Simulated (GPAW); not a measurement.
Computed results, one entry a study. Some values are withheld and marked by numbers in brackets.

```
Screening of a field by 1T-SbTeI monolayer
1.0
     4.31572    0.00000    0.00000
    -2.15785    3.73752    0.00000
     0.00000    0.00000   17.70520
I Sb Te
1 1 1
Direct
  0.66667 0.33333 0.39536
  0.00000 0.00000 0.51017
  0.33333 0.66667 0.60464
# method: GPAW, PAW setups; slab in vacuum (and 2 further levels or steps)
# program: GPAW 26.7.0
# settings of one run: mode pw, cutoff 400 eV, PBE, k mesh (9, 9), fermi-dirac smearing, smearing width 0.05 eV, nbands 160, dipole on, probe 4.8 Å, vac 7 Å
# cost: 10 runs, 19 min in all on 1 thread of Arm Neoverse V1, shared host (the runs of this entry)
# notes: The levels nearest the Fermi level on the mesh lie 1.18 eV apart, so the slab is gapped there: the smearing puts the Fermi level inside the gap, and from either face the ionisation energy is the work function plus 0.64 eV. Both are Kohn-Sham levels on the mesh, and semilocal gaps are too small, so the affinity tends to come out too large and the ionisation energy too small. The relaxation of atoms and cell ran in a fully periodic cell without the dipole layer, so the atoms of this polar layer felt a small spurious field. The layer’s cell and atoms come from the relaxation; spin-orbit coupling and temperature are left out.
# work function, upper and lower face (Fermi level placed in the gap by the smearing): 4.599 and 5.052 eV
# ionisation energy from the upper face (highest filled level on the mesh): 5.24 eV
# electron affinity from the upper face (lowest empty Kohn-Sham level on the mesh): 4.06 eV
# dipole along the normal: 0.0403 e Å
# induced dipole per field: [1]
# out-of-plane polarisability per area, α/(ε0 A): 6.04 Å
```

Fill in the bracketed values.

[1] induced dipole per field (1T-SbTeI monolayer): 0.538 e Å per V/Å. The field induces 0.538 e Å per V/Å, a polarisable thickness α/(ε0 A) of 6.04 Å beside 3.71 Å between the outermost nuclei. A perfect conductor would give the distance between its two image planes; a dielectric of thickness t gives t(1 - 1/ε).

[Logs are printed without paths, hosts, clocks, repeated set-up lines and the standing remarks that a program may print on its own settings, such as how far it seeks lower states.]

[Hosts, paths, dates, database ids (printed as entryN), source tags and the programs' standing remarks are cut or masked in the printed files.]
